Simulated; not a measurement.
Entries from a set of simulations; values are calculated unless marked as measured.

```xyz
6
Lattice="2.829 2.829 0.000 -2.828 2.828 0.000 2.828 0.000 8.484" Properties=species:S:1:pos:R:3 pbc="T T T" subject="Lattice dynamics of (AlAs)2(GaP)1 [001] superlattice, started as zinc blende" method="DFT PBE, scalar-relativistic, plane waves, PAW" program="unnamed code" settings_of_one_run="cutoff 420 eV, 8×8×8 k-mesh, fixed occupations" cost="1 run, 35 min in all on 8 threads of Arm Neoverse V1, shared host (the runs of this entry)" notes="The structure was built from a prototype and need not be the compound’s stable phase. The program’s warnings: field response mesh resolution and symmetry narrowed by fft grid. With the field response the log warns that the k mesh is coarse for the force constants too, so the frequencies may not be converged. The starting cell was built on a prototype and not taken from a measurement, so the phase need not exist. With the macroscopic field of the longitudinal modes the top of the zone-centre spectrum lies at 417 cm⁻¹, against 406 cm⁻¹ without it. Averaged over orientations, the strongest Raman line at 532 nm and 300 K is at 352 cm⁻¹, among the modes without the field; their longitudinal partners can be Raman active too. The tensors are the static, non-resonant ones, while 532 nm light (2.33 eV) lies above the computed gap. These are harmonic frequencies at zero temperature: anharmonic shifts, linewidths and thermal expansion are left out." space_group_within_0p01_a="Imm2" volume_per_atom="22.6 Å³" gap_on_the_k_mesh="1.42 eV" highest_optical_mode_at_the_zone_centre_no_lo_to_term="406 cm⁻¹" top_of_the_zone_centre_spectrum_with_the_field="417 cm⁻¹" lowest_optical_zone_centre_mode="83.1 cm⁻¹" mean_high_frequency_dielectric_constant="10.1" mean_static_dielectric_constant="12.3" largest_born_charge_third_of_the_trace="-2.35 e" imaginary_modes_at_gamma_the_only_wavevector_solved="none"
Al    0.000    0.000   -0.067
Al    0.000    2.828    2.825
As    1.414    1.414    1.379
As    1.415    4.243    4.268
Ga    2.829    2.829    5.725
P     1.414    1.414    7.081
```

[Logs are printed without paths, hosts, clocks, repeated set-up lines and the standing remarks that a program may print on its own settings, such as how far it seeks lower states.]

[Hosts, paths, dates, database ids (printed as entryN), source tags and the programs' standing remarks are cut or masked in the printed files.]
